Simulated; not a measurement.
# Scatterers in a linear Te chain

Wanted: T(E), conductance and thermopower of the chain with each of a few defects.

Method: DFT PBE, plane waves, PAW; relaxation of a chain's period, in the first sound run; inputs show where later runs differ.

## 1. Set-up

The cell holds 1 atom: 1 Te. Its edges and angles: a = 7.500 Å, b = 7.500 Å, c = 2.567 Å, α = 90.0°, β = 90.0°, γ = 90.0°. Vacuum lies along a and b. The structure's axis is c.

## 2. The relaxed wire

Band widths follow the bond lengths, so the chain is relaxed first. The atoms and the third cell vector are free; the box across stays fixed as vacuum. Moments are seeded so that a magnetic state can form if it lies lower. A Fermi-Dirac smearing is set since the result may be a metal. The pressure printed is a third of the stress's trace over the whole box, vacuum included; only the stress along the axis is relaxed.

input.yaml

```yaml
crystal:
  lattice:
    - [7.5, 0.0, 0.0]
    - [0.0, 7.5, 0.0]
    - [0.0, 0.0, 2.5668]
  atoms:
    - { symbol: Te, position: [0.5, 0.5, 0.0], spin: 0.3 }
magnetization:
  spin_polarized: true
kpoints:
  mp_grid: { grid: [1, 1, 32] }
scf:
  occupations: { method: fermi_dirac, width: 0.05 }
hamiltonian:
  xc: pbe
relax:
  cell: { fix: [a, b, alpha, beta, gamma] }
  max_steps: 60
```

On the command line:

```sh
dft run input.yaml --threads 4 --pin off --max-ram 8192MiB --backend cpu --events-out ev --progress --plain --runs-dir out
```

Numbers of over 12 decimals in the logs are rounded to 6 here.

Log:

```text
Engine: dft, x86_64-unknown-linux-gnu
Pseudopotentials: kind: paw
Pseudopotential: Te, paw, valence charge 16, recommended cutoff 420 eV (normal), Te.paw
Functional definition: PBE
  parameter kappa = 0.804
  parameter beta = 0.066725
  exchange = pbe_x(kappa = kappa, mu = beta*pi^2/3)
  correlation = pbe_c(beta = beta)
Crystal: 1 atoms, lattice volume = 144.383 Å³
Basis set: ecut = 420 eV, 2849 PW (Γ), exchange–correlation on 108×108×36 points (8 copies of the dense FFT grid, shifted against one another)
Bands: 13, of which v1, the nominal top of the filled ones, is band 8 counted from 1 (7 counted from 0)
Symmetry: 16 space group operations
Space group: P4/mmm (ITA 123), of the structure as read, at distance tolerance 5.2e-5 Å
Magnetic group: BNS 123.339 (UNI 999), of the structure as read, at distance tolerance 5.2e-5 Å
k-points: 17 of 32
Non-local potential: Te, projectors of the file, l = 0: 2, l = 1: 2, l = 2: 2, l = 3: 2
PAW form: soft (Blöchl's): semilocal exchange-correlation on the pseudo side does not see the compensation charge
PAW one-centre angular grid: Te, 590 points (default); XC on 64 Gauss nodes
Initial density: superposition of atomic densities (neutral atoms: chi_scale 0, normalization atom)
Starting moments: Σ|m| = 0.3 μB on 1 of 1 site
Initial wavefunctions: pseudopotential atomic-orbital guess
Functional: x = pbe(κ = 0.804, μ = 0.219515), c = pbe(β = 0.066725)
iter 1 solved again at ethr=1.43e-4 eV; its pass at ethr=3.10e-3 eV (dr2=2.30e-2 eV) is discarded
SCF iter   1: F=—  HF=-6979.100768 eV  |F-HF|=—  |Δ(HF+E_count)|=         —  Δρ=6.98e-3 (↑6.98e-3 ↓6.68e-3)  dr2=2.56e-2  dr2_m=5.82e-2  M=0.039 μB ∫|m|=0.039 μB  β_m=0.30  ethr=1.43e-4  ⟨swp⟩=1.6  Hψ=3747  notcnv=0
preconditioner: auto → Resta (q_TF=auto, 1.891 Å⁻¹)  ε∞=1.5  [insulator: Δε(μ)=0.305 eV  Ē_g=9.624 eV  σ=0.050 eV  W_gap=0.59  n_scr=20 (ndim 8)  ℏωp=7.0 eV  f_vac=0.655  D(μ)=0.84/eV (n_scr^D=4)  ε∞_Penn≈1.5  vacuum switching on, ρ_ref=6.7e-3 e/Å³]
spin=Collinear: Resta preconditioning applied to the charge; magnetization (m = ρ↑ − ρ↓) channel mixes plain (no charge-response kernel on spin).
SCF iter   2: F=—  HF=-6979.100864 eV  |F-HF|=—  |Δ(HF+E_count)|=   9.55e-5  Δρ=4.96e-3 (↑4.96e-3 ↓4.68e-3)  dr2=1.18e-2  dr2_m=2.90e-2  M=0.033 μB ∫|m|=0.033 μB  β_m=0.30  ethr=1.43e-4  ⟨swp⟩=2.0  Hψ=542  notcnv=0
SCF iter   3: F=—  HF=-6979.100476 eV  |F-HF|=—  |Δ(HF+E_count)|=   3.88e-4  Δρ=3.39e-3 (↑3.39e-3 ↓3.24e-3)  dr2=4.40e-4  dr2_m=1.45e-2  M=0.028 μB ∫|m|=0.028 μB  β_m=0.30  ethr=7.35e-5  ⟨swp⟩=2.3  Hψ=725  notcnv=0
SCF iter   4: F=—  HF=-6979.101676 eV  |F-HF|=—  |Δ(HF+E_count)|=   1.20e-3  Δρ=2.37e-3 (↑2.37e-3 ↓2.32e-3)  dr2=1.20e-4  dr2_m=7.26e-3  M=0.023 μB ∫|m|=0.023 μB  β_m=0.30  ethr=2.75e-6  ⟨swp⟩=2.1  Hψ=542  notcnv=0
SCF iter   5: F=—  HF=-6979.102363 eV  |F-HF|=—  |Δ(HF+E_count)|=   6.87e-4  Δρ=1.68e-3 (↑1.64e-3 ↓1.68e-3)  dr2=3.93e-6  dr2_m=3.65e-3  M=0.019 μB ∫|m|=0.019 μB  β_m=0.30  ethr=7.51e-7  ⟨swp⟩=1.9  Hψ=665  notcnv=0
SCF iter   6: F=—  HF=-6979.102724 eV  |F-HF|=—  |Δ(HF+E_count)|=   3.60e-4  Δρ=1.18e-3 (↑1.17e-3 ↓1.18e-3)  dr2=2.98e-7  dr2_m=1.84e-3  M=0.016 μB ∫|m|=0.016 μB  β_m=0.30  ethr=2.46e-8  ⟨swp⟩=2.4  Hψ=687  notcnv=0
SCF iter   7: F=—  HF=-6979.102919 eV  |F-HF|=—  |Δ(HF+E_count)|=   1.96e-4  Δρ=8.39e-4 (↑8.39e-4 ↓8.38e-4)  dr2=5.98e-8  dr2_m=9.30e-4  M=0.013 μB ∫|m|=0.013 μB  β_m=0.30  ethr=1.86e-9  ⟨swp⟩=2.5  Hψ=684  notcnv=0
Mixer restart at iter 7: flushing history
spin-set hold released at iteration 7 (site moments contracting): the magnetisation degrees of freedom join the quasi-Newton model from the next iteration; the mixer history was flushed
SCF iter   8: F=—  HF=-6979.103027 eV  |F-HF|=—  |Δ(HF+E_count)|=   1.08e-4  Δρ=5.98e-4 (↑5.98e-4 ↓5.98e-4)  dr2=2.98e-8  dr2_m=4.73e-4  M=0.011 μB ∫|m|=0.011 μB  β_m=0.65  ethr=3.74e-10  ⟨swp⟩=3.0  Hψ=816  notcnv=0
SCF iter   9: F=—  HF=-6979.103170 eV  |F-HF|=—  |Δ(HF+E_count)|=   1.43e-4  Δρ=4.30e-5 (↑4.30e-5 ↓4.30e-5)  dr2=7.14e-10  dr2_m=2.45e-6  M=0.003 μB ∫|m|=0.003 μB  β_m=0.82  ethr=1.86e-10  ⟨swp⟩=4.0  Hψ=922  notcnv=0
SCF iter  10: F=—  HF=-6979.103188 eV  |F-HF|=—  |Δ(HF+E_count)|=   1.73e-5  Δρ=2.13e-5 (↑2.13e-5 ↓2.12e-5)  dr2=3.88e-11  dr2_m=5.98e-7  M=0.002 μB ∫|m|=0.002 μB  β_m=0.91  ethr=4.46e-12  ⟨swp⟩=4.9  Hψ=1379  notcnv=0
SCF iter  11: F=—  HF=-6979.103190 eV  |F-HF|=—  |Δ(HF+E_count)|=   2.07e-6  Δρ=1.46e-6 (↑1.40e-6 ↓1.46e-6)  dr2=4.91e-11  dr2_m=2.70e-9  M=0.000 μB ∫|m|=0.000 μB  β_m=0.96  ethr=1.00e-12  ⟨swp⟩=5.0  Hψ=1385  notcnv=0
SCF iter  12: F=-6979.103190 eV  HF=-6979.103190 eV  |F-HF|=2.91e-11  |Δ(HF+E_count)|=   1.09e-8  Δρ=1.32e-7 (↑1.32e-7 ↓1.28e-7)  dr2=3.93e-11  dr2_m=1.44e-11  M=0.000 μB ∫|m|=0.000 μB  ethr=1.00e-12  ⟨swp⟩=4.0  Hψ=1197  notcnv=0
WARN: the starting moments were not kept: the SCF closed with an absolute magnetisation of 5.2e-6 μB, where they sum to 0.3 μB in size (1 site). That is at most 0.1 of that sum. Measured as dr2_m measures the in/out step, that magnetisation stands 3.4e-12 eV from none, at or under the dr2_threshold of 1.0e-7 eV: it is no larger than a step whose dr2_m would equal this threshold. The system may hold no moment; this SC [...]
SCF 1 converged in 12 iterations: F = -6979.103190 eV  dr2 = 3.93e-11
  greatest PAW one-centre occupation: 0.998 electrons in one spin orbital (limit 2), on the Te atom at site 0 (counted from 0), in its partial waves of l = 2
relax step   1: F+E_penalty+E_count = -6979.10318964 eV  Δ(F+E_penalty+E_count) = +0.000e0 eV  max|allowed force component| = 0.000e0 eV/Å  Δτ_max = 0.0000 Å  P = +2.470 GPa  Ω = 144.383 Å³  fix = [a, b, alpha, beta, gamma]  reactions: a +0.160, b +0.160 GPa  (12 SCF iters, dr2 threshold 1.00e-7 eV, accepted)
Crystal: 1 atoms, lattice volume = 151.421 Å³
Basis set: ecut = 420 eV, 3017 PW (Γ), exchange–correlation on 108×108×36 points (8 copies of the dense FFT grid, shifted against one another)
Initial density: handed on by an earlier stage of this run
Starting moments: Σ|m| = 0.3 μB on 1 of 1 site; this step starts from the density that it was given
Initial wavefunctions: those handed on with the density
iter 1 solved again at ethr=5.26e-5 eV; its pass at ethr=3.10e-3 eV (dr2=8.42e-3 eV) is discarded
SCF iter   1: F=—  HF=-6979.292162 eV  |F-HF|=—  |Δ(HF+E_count)|=         —  Δρ=9.85e-4 (↑7.13e-4 ↓9.85e-4)  dr2=8.82e-3  dr2_m=1.01e-4  M=-0.001 μB ∫|m|=0.002 μB  β_m=0.30  ethr=5.26e-5  ⟨swp⟩=1.9  Hψ=3629  notcnv=0
[...]
iter 5 did not close the SCF: its close was put off for a magnetic moment that had not settled (scf_convergence_deferred on its scf_iter line)
SCF iter   5: F=-6979.304686 eV  HF=-6979.304686 eV  |F-HF|=4.36e-9  |Δ(HF+E_count)|=   1.63e-7  Δρ=1.31e-6 (↑1.31e-6 ↓9.01e-7)  dr2=8.67e-9  dr2_m=7.80e-10  M=-0.000 μB ∫|m|=0.000 μB  β_m=0.77  ethr=5.24e-10  ⟨swp⟩=2.4  Hψ=1488  notcnv=0
iter 6 did not close the SCF: its close was put off for a magnetic moment that had not settled (scf_convergence_deferred on its scf_iter line)
SCF iter   6: F=-6979.304686 eV  HF=-6979.304686 eV  |F-HF|=1.62e-10  |Δ(HF+E_count)|=   1.55e-9  Δρ=3.06e-7 (↑3.06e-7 ↓2.50e-7)  dr2=4.70e-11  dr2_m=9.87e-11  M=-0.000 μB ∫|m|=0.000 μB  β_m=0.88  ethr=5.42e-11  ⟨swp⟩=2.0  Hψ=1369  notcnv=0
SCF iter   7: F=-6979.304686 eV  HF=-6979.304686 eV  |F-HF|=1.09e-11  |Δ(HF+E_count)|=  2.84e-10  Δρ=8.94e-8 (↑7.06e-8 ↓8.94e-8)  dr2=1.27e-12  dr2_m=8.69e-12  M=-0.000 μB ∫|m|=0.000 μB  ethr=1.00e-12  ⟨swp⟩=1.0  Hψ=1176  notcnv=0
the starting moments were not kept: the SCF closed with an absolute magnetisation of 7.5e-6 μB, where they sum to 0.3 μB in size (1 site). That is at most 0.1 of that sum. Measured as dr2_m measures the in/out step, that magnetisation stands 8.1e-12 eV from none, at or under the dr2_threshold of 1.0e-7 eV: it is no larger than a step whose dr2_m would equal this threshold.
SCF 3 converged in 7 iterations: F = -6979.304686 eV  dr2 = 1.27e-12
relax step   3: F+E_penalty+E_count = -6979.30468618 eV  Δ(F+E_penalty+E_count) = -1.618e-2 eV  max|allowed force component| = 0.000e0 eV/Å  Δτ_max = 0.0000 Å  P = +0.279 GPa  Ω = 153.754 Å³  energy of the carried Pulay correction = -3.881e-4 eV  fix = [a, b, alpha, beta, gamma]  reactions: a +0.163, b +0.163 GPa  (7 SCF iters, dr2 threshold 1.00e-7 eV, accepted)
[...]
relax step   4: F+E_penalty+E_count = -6979.30642268 eV  Δ(F+E_penalty+E_count) = -1.737e-3 eV  max|allowed force component| = 0.000e0 eV/Å  Δτ_max = 0.0000 Å  P = +0.118 GPa  Ω = 154.829 Å³  energy of the carried Pulay correction = -4.315e-4 eV  fix = [a, b, alpha, beta, gamma]  reactions: a +0.163, b +0.163 GPa  (7 SCF iters, dr2 threshold 1.00e-7 eV, accepted)
Basis set: ecut = 420 eV, 3089 PW (Γ), exchange–correlation on 108×108×40 points (8 copies of the dense FFT grid, shifted against one another)
Initial wavefunctions: pseudopotential atomic-orbital guess (no wavefunctions were taken with the density)
iter 1 solved again at ethr=9.52e-7 eV; its pass at ethr=3.10e-3 eV (dr2=1.52e-4 eV) is discarded
SCF iter   1: F=—  HF=-6979.305132 eV  |F-HF|=—  |Δ(HF+E_count)|=         —  Δρ=7.91e-5 (↑7.91e-5 ↓7.91e-5)  dr2=1.04e-6  dr2_m=2.63e-12  M=-0.000 μB ∫|m|=0.000 μB  β_m=0.30  ethr=9.52e-7  ⟨swp⟩=3.0  Hψ=4190  notcnv=0
preconditioner: auto → none  [insulator: Δε(μ)=0.204 eV  Ē_g=10.476 eV  σ=0.050 eV  W_gap=0.68  n_scr=12 (ndim 8)  ℏωp=7.3 eV  f_vac=0.663  D(μ)=1.15/eV (n_scr^D=4)  ε∞_Penn≈1.5]
SCF iter   2: F=—  HF=-6979.306071 eV  |F-HF|=—  |Δ(HF+E_count)|=   9.39e-4  Δρ=5.53e-5 (↑5.53e-5 ↓5.53e-5)  dr2=4.71e-7  dr2_m=1.82e-12  M=-0.000 μB ∫|m|=0.000 μB  β_m=0.57  ethr=6.50e-9  ⟨swp⟩=3.0  Hψ=747  notcnv=0
SCF iter   3: F=—  HF=-6979.306760 eV  |F-HF|=—  |Δ(HF+E_count)|=   6.89e-4  Δρ=6.16e-6 (↑6.16e-6 ↓6.16e-6)  dr2=1.40e-8  dr2_m=5.08e-13  M=-0.000 μB ∫|m|=0.000 μB  β_m=0.61  ethr=2.94e-9  ⟨swp⟩=2.2  Hψ=870  notcnv=0
SCF iter   4: F=—  HF=-6979.306766 eV  |F-HF|=—  |Δ(HF+E_count)|=   6.49e-6  Δρ=1.19e-6 (↑1.19e-6 ↓1.19e-6)  dr2=7.87e-10  dr2_m=2.21e-13  M=-0.000 μB ∫|m|=0.000 μB  β_m=0.66  ethr=8.76e-11  ⟨swp⟩=3.1  Hψ=804  notcnv=0
SCF iter   5: F=—  HF=-6979.306796 eV  |F-HF|=—  |Δ(HF+E_count)|=   3.01e-5  Δρ=2.03e-7 (↑1.96e-7 ↓2.03e-7)  dr2=5.94e-10  dr2_m=7.94e-14  M=-0.000 μB ∫|m|=0.000 μB  β_m=0.83  ethr=4.92e-12  ⟨swp⟩=3.2  Hψ=688  notcnv=0
SCF iter   6: F=—  HF=-6979.306796 eV  |F-HF|=—  |Δ(HF+E_count)|=   1.65e-8  Δρ=1.55e-7 (↑1.55e-7 ↓1.54e-7)  dr2=6.33e-10  dr2_m=2.27e-15  M=-0.000 μB ∫|m|=0.000 μB  β_m=0.66  ethr=3.71e-12  ⟨swp⟩=2.2  Hψ=568  notcnv=0
SCF iter   7: F=—  HF=-6979.306796 eV  |F-HF|=—  |Δ(HF+E_count)|=   2.13e-9  Δρ=4.73e-8 (↑4.73e-8 ↓4.55e-8)  dr2=5.69e-11  dr2_m=5.67e-15  M=-0.000 μB ∫|m|=0.000 μB  β_m=0.76  ethr=3.71e-12  ⟨swp⟩=2.0  Hψ=543  notcnv=0
SCF iter   8: F=-6979.306796 eV  HF=-6979.306796 eV  |F-HF|=0.00e0  |Δ(HF+E_count)|=  1.64e-11  Δρ=1.08e-8 (↑1.08e-8 ↓9.01e-9)  dr2=2.31e-12  dr2_m=3.38e-15  M=-0.000 μB ∫|m|=0.000 μB  ethr=1.00e-12  ⟨swp⟩=5.0  Hψ=1777  notcnv=0
the starting moments were not kept: the SCF closed with an absolute magnetisation of 1.6e-7 μB, where they sum to 0.3 μB in size (1 site). That is at most 0.1 of that sum. Measured as dr2_m measures the in/out step, that magnetisation stands 3.7e-15 eV from none, at or under the dr2_threshold of 1.0e-11 eV: it is no larger than a step whose dr2_m would equal this threshold.
SCF 5 converged in 8 iterations: F = -6979.306796 eV  dr2 = 2.31e-12
relax step   5: F+E_penalty+E_count = -6979.30679614 eV  Δ(F+E_penalty+E_count) = -3.735e-4 eV  max|allowed force component| = 0.000e0 eV/Å  Δτ_max = 0.0000 Å  P = +0.117 GPa  Ω = 154.829 Å³  fix = [a, b, alpha, beta, gamma]  reactions: a +0.162, b +0.162 GPa  stress off target by 2.77e-2 GPa on what of the cell is left free  SCF on the basis re-selected at this cell (its energy is not comparable with the rows above)  (8 SCF iters)
basis re-selected at this cell: Δ(F+E_penalty+E_count) = -3.735e-4 eV, ΔP = -0.001 GPa vs the last step (what re-selecting the basis moved, of the pressure what is left beyond the Pulay correction that the steps carried, after the strain that the cell walked since its last selection, with what the two solves' SCF thresholds leave and, on support functions, any second-order correction that the steps lacked; it is no measure of the basis error at this ecutwfc). The dense FFT grid was sized anew with the basis: this SCF ran on 54×54×20 points, the steps before it on 54×54×18, so part of this shift can come from that change (see relax.cell in the input reference). [rest of the remark cut]
SCF converged after 8 iterations
Magnetization: -0.0000 μB (8.0000 up, 8.0000 down)
Absolute magnetization: 0.0000 μB (∫|ρ↑−ρ↓|, with the PAW one-centre terms)
Spin contamination: 0.0000 ħ² per cell (⟨S²⟩ above its minimum at these occupations)
Per-site moments (μB) at R_I (Å): [(-8.051623073611172e-8, 1.135416)]
Free energy (F): -6979.306796 eV
Harris-Foulkes:  -6979.306796 eV  (|F-HF|=0.00e0)
Internal energy: -6979.297667 eV  (E = F + TS)
E sigma→0 (E₀):  -6979.302232 eV
Entropy (-TS):   -0.009129 eV (-9.129 meV/atom)
Fermi energy:    -2.186166 eV
--- Per-component energies (eV) ---
  E_band       = -431.600262
  E_kinetic    = 179.384714
  E_local      = -3171.790974  (includes V_loc(G=0)·N_el)
  E_nonlocal   = -310.261516
  E_hartree    = 1676.653052
  E_xc         = -123.077774
  E_vxc        = -102.387037  (∫ρ·V_xc dr)
  E_paw        = -4662.257691  (= ΣΔE_a)
  E_vpaw       = -379.851263  (= ΣTr[D̂ρ^β])
  E_aug_tail   = -0.000192  (compensation charges beyond the density's cutoff)
  E_ewald      = -567.947286
  E_smearing   = -0.009129  (= −TS)
  E_closure    = 0.000000  (closes the sum)
  Σ components = -6979.306796   (vs F -6979.306796, Δ=0.00e0)
--- Forces (eV/Å), atoms counted from 1 ---
  atom   1  Te     0.00000000     0.00000000     0.00000000
  max |Σ_I F_I| component: 0.00e0 eV/Å
--- Stress (GPa, compression-positive) ---
        0.161883       0.000000       0.000000
        0.000000       0.161883       0.000000
        0.000000       0.000000       0.027726
  P = ⅓ Tr σ = 0.1172 GPa (1.172 kbar)
--- Relaxed structure (4 steps of the walk, 4 accepted, 1 SCFs on fresh bases) ---
  F+E_penalty+E_count = -6979.30679614 eV   max|allowed force component| = 0.000e0 eV/Å   (the final SCF, on the basis selected at the relaxed cell)
  cell:  # Å, volume = 154.8295 Å³
    - [7.5, 0.0, 0.0]
    - [0.0, 7.5, 0.0]
    - [0.0, 0.0, 2.752524]
  atoms:
    - { symbol: Te, position: [0.5, 0.5, 0.0] }
```

Wall time 4.1 s (4 threads of Intel Xeon Platinum 8488C (Sapphire Rapids), shared host); peak memory 0.49 GiB; 14 s of CPU time.

The steps of the relaxation:

| step | energy less that of the first step (eV) | largest force component (eV/Å) | pressure (GPa) | volume (Å³) |
| --- | --- | --- | --- | --- |
| 1 | 0.0000 | 0.0000 | 2.47 | 144.38 |
| 2 | -0.1853 | 0.0000 | 0.70 | 151.42 |
| 3 | -0.2015 | 0.0000 | 0.28 | 153.75 |
| 4 | -0.2032 | 0.0000 | 0.12 | 154.83 |
| 5* | -0.2036 | 0.0000 | 0.12 | 154.83 |

Relaxation steps marked * repeat the geometry before them on a plane-wave basis chosen anew for their cell, so energy and pressure can jump there.

| cell as run | before | after | change |
| --- | --- | --- | --- |
| c (Å) | 2.567 | 2.753 | +7.2 % |

The relaxed structure:

```xyz
1
Lattice="7.5000 0.0000 0.0000 0.0000 7.5000 0.0000 0.0000 0.0000 2.7525" Properties=species:S:1:pos:R:3
Te    3.7500    3.7500    0.0000
```

Numbers from this step:

| Quantity | Value |
| --- | --- |
| energy at zero smearing | -6979.3022 eV |
| cell length along the wire | 2.753 Å |

The cell's length comes to 2.753 Å with no moment.

(Part 1 of 5 ends here.)

[Logs are printed without paths, hosts, clocks, repeated set-up lines and the standing remarks that a program may print on its own settings, such as how far it seeks lower states.]

[Hosts, paths, dates, database ids (printed as entryN), source tags and the programs' standing remarks are cut or masked in the printed files.]
